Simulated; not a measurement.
## What other settings do to the phonons of KBiO3 (model cell, started as cubic perovskite with Bi in the octahedra)

Aim: a phonon run on KBiO3 (model cell, started as cubic perovskite with Bi in the octahedra) at the usual settings, then tests of other inputs against it.

Main program and level: unnamed code; DFT PBEsol, scalar-relativistic, plane waves, PAW; PAW set soft_1.

The structure was built from a prototype and need not be the compound's stable phase.

## (1) The starting structure

It takes space group Pm-3m (No. 221, cubic). The conventional cell has a = 4.203 Å, b = 4.203 Å, c = 4.203 Å, α = 90.00°, β = 90.00°, γ = 90.00°. Nearest to K lie 12 O at 2.97 Å. Bi has 6 O at 2.10 Å nearest. O has 2 Bi at 2.10 Å and 4 K at 2.97 Å nearest. Farther neighbours and most contacts between anions are not listed.

## (2) Zone-centre response

The cell comes from relaxations at this level that are not shown. The zone centre comes first: it holds the modes that light can see, as far as symmetry allows. No field response is asked, since the mesh shows no gap.

input.yaml

```yaml
crystal:
  lattice:
    - [4.2031162942, 0.0, 0.0]
    - [0.0, 4.2031162942, 0.0]
    - [0.0, 0.0, 4.2031162942]
  atoms:
    - { symbol: K, position: [0.0, 0.0, 0.0] }
    - { symbol: Bi, position: [0.5, 0.5, 0.5] }
    - { symbol: O, position: [0.5, 0.5, 0.0] }
    - { symbol: O, position: [0.5, 0.0, 0.5] }
    - { symbol: O, position: [0.0, 0.5, 0.5] }
kpoints:
  mp_grid: { grid: [8, 8, 8] }
hamiltonian:
  xc: pbesol
  pseudopotentials: { kind: paw, paw: { folder: soft_1 }, xc_functional: pbe }
scf:
  occupations: { method: methfessel_paxton, width: 0.2 }
output:
  eigenvalues: true
phonons:
  method: dfpt
```

On the command line:

```sh
dft run input.yaml --threads 4 --pin off --max-ram 16384MiB --backend cpu --events-out ev --progress --plain --runs-dir out
```

Numbers of over 12 decimals in the logs are rounded to 6 here.

The program printed:

```text
zone centre: on kpoints.mp_grid the ground state, and the responses unless they are solved on pairs of k-points, stand on 125 of the mesh's 512 k-points, reduced under 8 symmetry operations, with k and −k counted as one. Each operation leaves every solved displacement unchanged or reverses it
Engine: dft, aarch64-unknown-linux-gnu
Pseudopotentials: kind: paw
Pseudopotential: K, paw, valence charge 9, recommended cutoff 420 eV (normal), soft_1/K.paw
Pseudopotential: Bi, paw, valence charge 15, recommended cutoff 420 eV (normal), soft_1/Bi.paw
Pseudopotential: O, paw, valence charge 6, recommended cutoff 420 eV (normal), soft_1/O.paw
Functional definition: PBEsol
  exchange = pbesol_x
  correlation = pbesol_c
Crystal: 5 atoms, lattice volume = 74.253 Å³
Basis set: ecut = 420 eV, 1419 PW (Γ), exchange–correlation on 60×60×60 points (8 copies of the dense FFT grid, shifted against one another)
Bands: 26, of which v1, the nominal top of the filled ones, is band 21 counted from 1 (20 counted from 0)
Symmetry: 48 space group operations
k-points: 125 of 512 (irreducible under 8 space group operations)
Non-local potential: K, projectors of the file, l = 0: 3, l = 1: 2, l = 2: 2
Non-local potential: Bi, projectors of the file, l = 0: 2, l = 1: 2, l = 2: 2, l = 3: 1
Non-local potential: O, projectors of the file, l = 0: 2, l = 1: 2, l = 2: 1
PAW form: soft (Blöchl's): semilocal exchange-correlation on the pseudo side does not see the compensation charge
PAW frozen core: K, regenerated for the run's functional, and the local potential with it (the file was generated under x = pbe(κ = 0.804, μ = 0.219515), c = pbe(β = 0.066725))
PAW frozen core: Bi, regenerated for the run's functional, and the local potential with it (the file was generated under x = pbe(κ = 0.804, μ = 0.219515), c = pbe(β = 0.066725))
PAW frozen core: O, regenerated for the run's functional, and the local potential with it (the file was generated under x = pbe(κ = 0.804, μ = 0.219515), c = pbe(β = 0.066725))
PAW one-centre angular grid: K, 110 points (default); XC on 64 Gauss nodes
PAW one-centre angular grid: Bi, 590 points (default); XC on 64 Gauss nodes
PAW one-centre angular grid: O, 110 points (default); XC on 64 Gauss nodes
Initial density: superposition of atomic densities (chi_scale 0.1, normalization cell, long waves kept (reshape's long-wave potential 0.00 eV rms))
Initial wavefunctions: pseudopotential atomic-orbital guess
Functional: x = pbesol(κ = 0.804, μ = 0.123457), c = pbesol(β = 0.046)
SCF iter   1: F=—  HF=-15442.249330 eV  |F-HF|=—  |Δ(HF+E_count)|=         —  Δρ=6.09e-2  dr2=2.82e0  ethr=3.10e-3  ⟨swp⟩=5.4  Hψ=15073  notcnv=0
preconditioner: auto → Kerker (q_TF=auto, 2.481 Å⁻¹)  [metal: Δε(μ)=0.042 eV  Ē_g=17.390 eV  σ=0.200 eV  W_gap=0.17  n_scr=18 (ndim 8)  ℏωp=27.3 eV  f_vac=0.000  D(μ)=1.74/eV (n_scr^D=6)]
SCF iter   2: F=—  HF=-15441.640429 eV  |F-HF|=—  |Δ(HF+E_count)|=   6.09e-1  S|Δr|=    0.00e0  Δρ=3.46e-2  dr2=1.32e0  ethr=3.10e-3  ⟨swp⟩=2.0  Hψ=5118  notcnv=0  defer=105
SCF iter   3: F=—  HF=-15441.118310 eV  |F-HF|=—  |Δ(HF+E_count)|=   5.22e-1  S|Δr|=    0.00e0  Δρ=9.30e-3  dr2=1.81e-1  ethr=3.10e-3  ⟨swp⟩=3.2  Hψ=7497  notcnv=0  defer=105
SCF iter   4: F=—  HF=-15441.041036 eV  |F-HF|=—  |Δ(HF+E_count)|=   7.73e-2  S|Δr|=    0.00e0  Δρ=4.08e-3  dr2=2.55e-2  ethr=4.32e-4  ⟨swp⟩=2.6  Hψ=4979  notcnv=0  defer=99
SCF iter   5: F=—  HF=-15441.032844 eV  |F-HF|=—  |Δ(HF+E_count)|=   8.19e-3  S|Δr|=    0.00e0  Δρ=1.31e-3  dr2=2.00e-3  ethr=6.08e-5  ⟨swp⟩=2.1  Hψ=4493  notcnv=0  defer=99
SCF iter   6: F=—  HF=-15441.033430 eV  |F-HF|=—  |Δ(HF+E_count)|=   5.86e-4  S|Δr|=    0.00e0  Δρ=2.43e-4  dr2=4.29e-5  ethr=4.75e-6  ⟨swp⟩=2.0  Hψ=4640  notcnv=0  defer=99
SCF iter   7: F=—  HF=-15441.033505 eV  |F-HF|=—  |Δ(HF+E_count)|=   7.49e-5  S|Δr|=    0.00e0  Δρ=6.31e-5  dr2=3.18e-6  ethr=1.02e-7  ⟨swp⟩=2.9  Hψ=5923  notcnv=0  defer=99
SCF iter   8: F=—  HF=-15441.033520 eV  |F-HF|=—  |Δ(HF+E_count)|=   1.47e-5  S|Δr|=    0.00e0  Δρ=2.14e-5  dr2=4.19e-7  ethr=7.58e-9  ⟨swp⟩=2.4  Hψ=5500  notcnv=0  defer=90
SCF iter   9: F=—  HF=-15441.033521 eV  |F-HF|=—  |Δ(HF+E_count)|=   8.90e-7  S|Δr|=    0.00e0  Δρ=5.39e-6  dr2=2.74e-8  ethr=9.98e-10  ⟨swp⟩=2.3  Hψ=5486  notcnv=0  defer=90
SCF iter  10: F=—  HF=-15441.033521 eV  |F-HF|=—  |Δ(HF+E_count)|=   1.63e-8  S|Δr|=    0.00e0  Δρ=1.08e-6  dr2=6.60e-10  ethr=6.53e-11  ⟨swp⟩=2.2  Hψ=5398  notcnv=0  defer=90
SCF iter  11: F=—  HF=-15441.033521 eV  |F-HF|=—  |Δ(HF+E_count)|=  4.69e-10  S|Δr|=    0.00e0  Δρ=2.08e-7  dr2=2.04e-11  ethr=1.57e-12  ⟨swp⟩=2.0  Hψ=5715  notcnv=0  defer=90
SCF iter  12: F=-15441.033521 eV  HF=-15441.033521 eV  |F-HF|=3.64e-12  |Δ(HF+E_count)|=  5.82e-11  S|Δr|=    0.00e0  Δρ=5.33e-8  dr2=1.46e-12  ethr=1.00e-12  ⟨swp⟩=11.4  Hψ=16949  notcnv=0
SCF 1 converged in 12 iterations: F = -15441.033521 eV  dr2 = 1.46e-12
  greatest PAW one-centre occupation: 0.993 electrons in one spin orbital (limit 2), on the Bi atom at site 1 (counted from 0), in its partial waves of l = 2
DFPT response loops at Γ: preconditioner auto → Kerker (q_TF=auto, 2.481 Å⁻¹) (partly filled bands, converged f_vac=0.023); β = 1.00, the filter's whole step (`scf.mixing.beta` (0.50) is not read by the response loops under this deck's `scf.mixing.preconditioner`; to damp them name `kerker` or `kerker_dos`, under which they read `scf.mixing.beta`, and type it under 1.00, their step now; both keys bind the ground state too); Broyden in place of MSR1
SCF converged after 12 iterations
Stability not checked: this state was not tested for a lower state beside it, because cold or Methfessel-Paxton smearing, or corrected tetrahedra, fill the levels in a way that the test cannot read (fill_not_monotonic; see scf.lower_state_search)
Free energy (F): -15441.033521 eV
Harris-Foulkes:  -15441.033521 eV  (|F-HF|=3.64e-12)
Internal energy: -15441.030039 eV  (E = F + TS)
E sigma→0 (E₀):  -15441.032650 eV
Entropy (-TS):   -0.003482 eV (-0.696 meV/atom)
Fermi energy:    7.032246 eV
--- Per-component energies (eV) ---
  E_band       = -187.678976
  E_kinetic    = 1011.294973
  E_local      = -2816.506326  (includes V_loc(G=0)·N_el)
  E_nonlocal   = 586.818886
  E_hartree    = 1026.696765
  E_xc         = -492.650057
  E_vxc        = -563.293937  (∫ρ·V_xc dr)
  E_paw        = -11746.391600  (= ΣΔE_a)
  E_vpaw       = -459.388698  (= ΣTr[D̂ρ^β])
  E_aug_tail   = 0.002566  (compensation charges beyond the density's cutoff)
  E_ewald      = -3010.598790
  E_core_change = 0.303543  (= ΣΔE_core)
  E_smearing   = -0.003482  (= −TS)
  E_closure    = -0.000000  (closes the sum)
  Σ components = -15441.033521   (vs F -15441.033521, Δ=0.00e0)
--- Band table (eV; the first three rows and the last of 125) ---
  k-point 0: bands = [... 17 lower, 6.1580, 6.1580, 6.1835, 6.1835, 6.1835, 13.6273, 14.9932, 14.9932, ... 1 higher]
  k-point 1: bands = [... 17 lower, 6.1454, 6.1454, 6.1608, 6.1608, 6.2609, 13.8644, 15.1464, 15.1628, ... 1 higher]
  k-point 2: bands = [... 17 lower, 6.1047, 6.1047, 6.1170, 6.1170, 6.9670, 14.4301, 15.5685, 15.5876, ... 1 higher]
  k-point 124: bands = [... 17 lower, 6.0490, 7.0896, 7.0896, 7.0896, 12.3380, 12.3380, 12.3380, 12.6103, ... 1 higher]
--- Phonons (Γ-DFPT): 4 representative perturbations + reference, on 125 of 512 k-points (Σ response iterations 13) ---
  k mesh reduced under 8 symmetry operations, with k and −k counted as one. Each operation leaves every solved displacement unchanged or reverses it
  ASR residual: 2.799e-5 → 0.000e0 eV/Å²; symmetrization residual: 5.418e-6 eV/Å²
  ASR residual per site (eV/Å²): 1.23e-5 6.63e-6 2.80e-5 2.80e-5 2.80e-5
  Γ frequencies (cm⁻¹): 0.00 0.00 0.00 101.95 101.95 101.95 120.11 120.11 120.11 131.11 131.11 131.11 548.70 548.70 548.70
  non-analytic LO–TO correction: not included (Born effective charges unavailable; polar crystals: no LO–TO splitting at Γ)
```

Wall time 27 s (4 threads of Arm Neoverse V2, shared host); peak memory 1 GiB.

The column dr2 measures how far the density is from self-consistency, as an energy; F and HF (Harris–Foulkes) agree once it is small.

Numbers from this step:

* volume per atom: 14.85 Å³
* gap on the k-mesh: 0 eV
* sum-rule residual before enforcement: 2.80e-5 eV/Å²
* point group: m-3m
* highest optical mode at the zone centre (no LO-TO term): 548.7 cm⁻¹
* lowest optical zone-centre mode: 102.0 cm⁻¹

Patterns of degenerate modes are one choice out of their space. The modes at Γ (shares of kinetic energy by element, %):

```
mode  frequency (cm⁻¹)  symmetry  K %  Bi %  O %
   1               0.0  acoustic   13    71   16
   2               0.0  acoustic   13    71   16
   3               0.0  acoustic   13    71   16
   4             102.0       T2u    0     0  100
   5             102.0       T2u    0     0  100
   6             102.0       T2u    0     0  100
   7             120.1       T1u   24     2   74
   8             120.1       T1u   24     2   74
   9             120.1       T1u   24     2   74
  10             131.1       T1u   63    23   15
  11             131.1       T1u   63    23   15
  12             131.1       T1u   63    23   15
  13             548.7       T1u    0     5   95
  14             548.7       T1u    0     5   95
  15             548.7       T1u    0     5   95
```

Displacements in mode 6 (102.0 cm⁻¹), the largest set to 1:
```
K1   0.00  0.00  0.00
Bi2  0.00  0.00  0.00
O3   0.08  1.00  0.00
O4  -0.08  0.00  0.00
O5   0.00 -1.00  0.00
```

Displacements in mode 12 (131.1 cm⁻¹), the largest set to 1:
```
K1  -0.14  1.00  0.83
Bi2  0.04 -0.26 -0.22
O3  -0.07  0.53 -0.09
O4  -0.07 -0.11  0.44
O5   0.01  0.53  0.44
```

Before it was imposed, the acoustic sum rule was missed by 2.8e-5 eV/Å². Small misses are needed for a sound result but don't prove that mesh and cutoff are converged. The lowest optical mode is real, 102 cm⁻¹.

## (3) Response at finite wavevector

Stability and thermal properties need the whole zone. Linear response on a 4×4×4 q mesh gives force constants as far as a supercell of that size would.

Changes to input.yaml since step 2:

```diff
@@ -22 +22,8 @@
   method: dfpt
+  qmesh: [4, 4, 4]
+  temperatures: { t_max: 1000, t_step: 50 }
+  qpath:
+    path:
+      - [[0.0, 0.0, 0.0], [0.0, 0.5, 0.0], [0.5, 0.5, 0.0], [0.0, 0.0, 0.0], [0.5, 0.5, 0.5], [0.0, 0.5, 0.0]]
+      - [[0.5, 0.5, 0.5], [0.5, 0.5, 0.0]]
+    npoints: 10
```

The program printed:

```text
[...]
Crystal: 5 atoms, lattice volume = 74.253 Å³
Basis set: ecut = 420 eV, 1419 PW (Γ), exchange–correlation on 60×60×60 points (8 copies of the dense FFT grid, shifted against one another)
Bands: 26, of which v1, the nominal top of the filled ones, is band 21 counted from 1 (20 counted from 0)
Symmetry: 48 space group operations
k-points: 35 of 512
[...]
SCF iter   1: F=—  HF=-15442.248952 eV  |F-HF|=—  |Δ(HF+E_count)|=         —  Δρ=6.09e-2  dr2=2.82e0  ethr=3.10e-3  ⟨swp⟩=5.5  Hψ=4237  notcnv=0
[...]
SCF iter  12: F=-15441.033521 eV  HF=-15441.033521 eV  |F-HF|=5.46e-12  |Δ(HF+E_count)|=  6.00e-11  S|Δr|=    0.00e0  Δρ=5.29e-8  dr2=1.44e-12  ethr=1.00e-12  ⟨swp⟩=11.1  Hψ=4733  notcnv=0
SCF 1 converged in 12 iterations: F = -15441.033521 eV  dr2 = 1.44e-12
[...]
iter 1 solved again at ethr=2.23e-8 eV; its pass at ethr=3.10e-3 eV (dr2=9.35e-6 eV) is discarded
SCF iter   1: F=—  HF=-15441.033523 eV  |F-HF|=—  |Δ(HF+E_count)|=         —  Δρ=4.14e-7  dr2=7.69e-11  ethr=2.23e-8  ⟨swp⟩=3.8  Hψ=7232  notcnv=0
eigensolver tolerance schedule: the retry pair's looser diagonalisation over-reported the residual by 121474.55 of it (diagonalisation noise at 6.82 of the residual, at the tolerance the schedule requests for it); recorded, not acted on — ethr = c·dr2/N_el stays at c = 1.0e-1
[...]
SCF iter   2: F=—  HF=-15441.033521 eV  |F-HF|=—  |Δ(HF+E_count)|=   1.99e-6  S|Δr|=    0.00e0  Δρ=5.74e-7  dr2=1.48e-10  ethr=1.00e-12  ⟨swp⟩=3.4  Hψ=1974  notcnv=0
[...]
SCF iter   5: F=-15441.033521 eV  HF=-15441.033521 eV  |F-HF|=1.82e-12  |Δ(HF+E_count)|=    0.00e0  S|Δr|=    0.00e0  Δρ=6.85e-8  dr2=2.14e-12  ethr=1.00e-12  ⟨swp⟩=2.8  Hψ=1901  notcnv=0
SCF 2 converged in 5 iterations: F = -15441.033521 eV  dr2 = 2.14e-12
phonons: the bands overlap, so this run is a metal and interpolates without the dipole-dipole term. If the crystal is really an insulator or semiconductor, its LO-TO splitting is missing
NSCF: frozen V_eff on 35 k-points
[...]
DFPT response loops at q = (0, 0, 0) (fractional): preconditioner auto → Kerker (q_TF=auto, 2.481 Å⁻¹) (partly filled bands, converged f_vac=0.023); β = 1.00, the filter's whole step (`scf.mixing.beta` (0.50) is not read by the response loops under this deck's `scf.mixing.preconditioner`; to damp them name `kerker` or `kerker_dos`, under which they read `scf.mixing.beta`, and type it under 1.00, their step now; both keys bind the ground state too); Broyden in place of MSR1
[...]
SCF converged after 12 iterations
[...]
Free energy (F): -15441.033521 eV
[...]
Internal energy: -15441.030039 eV  (E = F + TS)
E sigma→0 (E₀):  -15441.032650 eV
Entropy (-TS):   -0.003482 eV (-0.696 meV/atom)
Fermi energy:    7.032246 eV
[...]
--- Band table (eV; the first three rows and the last of 35) ---
  k-point 0: bands = [... 17 lower, 6.1580, 6.1580, 6.1835, 6.1835, 6.1835, 13.6273, 14.9932, 14.9932, ... 1 higher]
  k-point 1: bands = [... 17 lower, 6.1454, 6.1454, 6.1608, 6.1608, 6.2609, 13.8644, 15.1464, 15.1628, ... 1 higher]
  k-point 2: bands = [... 17 lower, 6.1047, 6.1047, 6.1170, 6.1170, 6.9670, 14.4301, 15.5685, 15.5876, ... 1 higher]
  k-point 34: bands = [... 17 lower, 6.0490, 7.0896, 7.0896, 7.0896, 12.3380, 12.3380, 12.3380, 12.6103, ... 1 higher]
--- Phonons (Γ-DFPT): 4 representative perturbations + reference (Σ response iterations 13) ---
  ASR residual: 2.781e-5 → 0.000e0 eV/Å²; symmetrization residual: 5.164e-6 eV/Å²
  ASR residual per site (eV/Å²): 1.26e-5 5.23e-6 2.78e-5 2.78e-5 2.78e-5
[...]
--- Phonons (arbitrary-q DFPT): 10 irreducible q on the 4×4×4 mesh ---
  q = [0.0000, 0.0000, 0.0000] (star 1, of the zone-centre solve; hermiticity 6.21e-7, symmetrization 2.20e-13): -0.00 0.00 0.00 101.95 101.95 101.95 120.11 120.11 120.11 131.11 131.11 131.11 548.70 548.70 548.70
  q = [0.0000, 0.0000, 0.2500] (star 6, 9 solved perturbations in 1560 linear systems a pass and spin channel, the states on 200 of 512 k-point pairs; hermiticity 8.36e-7, symmetrization 1.74e-13): 50.41 50.41 89.08 104.74 109.33 109.33 121.96 121.96 126.99 126.99 137.46 154.98 543.16 554.71 554.71
[...]
q = [0.0000, 0.2500, -0.5000] (star 12, 15 solved perturbations on 200 of 512 k-point pairs; hermiticity 7.77e-7, symmetrization 1.65e-14): -116.79 84.80 104.30 104.68 112.75 117.05 124.78 124.86 126.08 159.86 187.11 235.19 476.69 567.10 591.31
[...]
sum rule: each row above includes the acoustic sum rule's correction from the zone centre's row sums; it moved no ω² by more than (0.69 cm⁻¹)²
  mesh force constants: q→R imaginary residual 6.61e-19; ASR residual 2.781e-5 → 0.000e0 eV/Å²; symmetrization residual 1.066e-14 eV/Å²
  interpolated dispersion: 62 rows × 15 modes
  density of states and harmonic sums: on the 16×16×16 q-mesh, interpolated from the force constants of a 4×4×4 supercell (no non-analytic term)
  largest difference from the sums on the solved wave vectors: F 4.55e-2 eV, S 5.41e-5 and C_V 1.65e-5 eV/K
  zero-point energy: 0.188792 eV/cell   skipped modes (ω ≤ 0): 260, of them read as no rigid motion or as one in doubt: 257 (1.634e0 modes/cell left out, lowest -138.59 cm⁻¹)   left out of the sums: 1.09e-1 of the cell's modes: C_V's classical limit lies that fraction below 3 k_B per atom; for a crystal, a wire or a layer, F and S can be off by more, and a phonons.interpolated_qmesh denser along its periods is the remedy for the sampling
```

The job ended after 10 min (4 threads; peak memory 2.5 GiB).

This step gave:

- sum-rule residual before enforcement: 2.78e-5 eV/Å²
- lowest frequency on the path: -138.6 cm⁻¹
- highest frequency on the path or at a solved wavevector: 650.7 cm⁻¹
- lowest mode on the q mesh (acoustic modes at Γ apart): -138.6 cm⁻¹

Frequencies (cm⁻¹) solved at each irreducible wavevector; negative means imaginary. Frequencies by wavevector, by row:

```
q in reciprocal lattice units  star  mode 1  mode 2  mode 3  mode 4  mode 13  mode 14  mode 15
                        0 0 0     1       0       0       0     102    548.7    548.7    548.7
                     0 0 0.25     6    50.4    50.4    89.1   104.7    543.2    554.7    554.7
                     0 0 -0.5     3    72.1    72.1    80.8   116.9    495.3    560.5    560.5
                  0 0.25 0.25    12   -80.9    69.9    98.6   101.2      502    560.9    577.3
                  0 0.25 -0.5    12  -116.8    84.8   104.3   104.7    476.7    567.1    591.3
                  0 -0.5 -0.5     3  -136.8    92.8    92.8    93.4    436.4    573.7    622.3
               0.25 0.25 0.25     8   -92.9     -65     -65   109.5    505.9    505.9      607
               0.25 0.25 -0.5    12    -120  -109.4   -71.7   110.5    473.3    510.8    630.1
               0.25 -0.5 -0.5     6  -137.8  -114.2  -114.2   120.5    435.9    502.1    643.7
               -0.5 -0.5 -0.5     1  -138.6  -138.6  -138.6   128.3    434.2    434.2    650.7
```

Symmetry leaves 10 wavevectors to solve. The lowest mode among them, the acoustic zeros apart, lies at q = (-0.5, -0.5, -0.5) and is imaginary, 138.6i cm⁻¹, so the energy falls along it.

(Part 1 of 2 ends here.)

[Logs are printed without paths, hosts, clocks, repeated set-up lines and the standing remarks that a program may print on its own settings, such as how far it seeks lower states.]

[Hosts, paths, dates, database ids (printed as entryN), source tags and the programs' standing remarks are cut or masked in the printed files.]
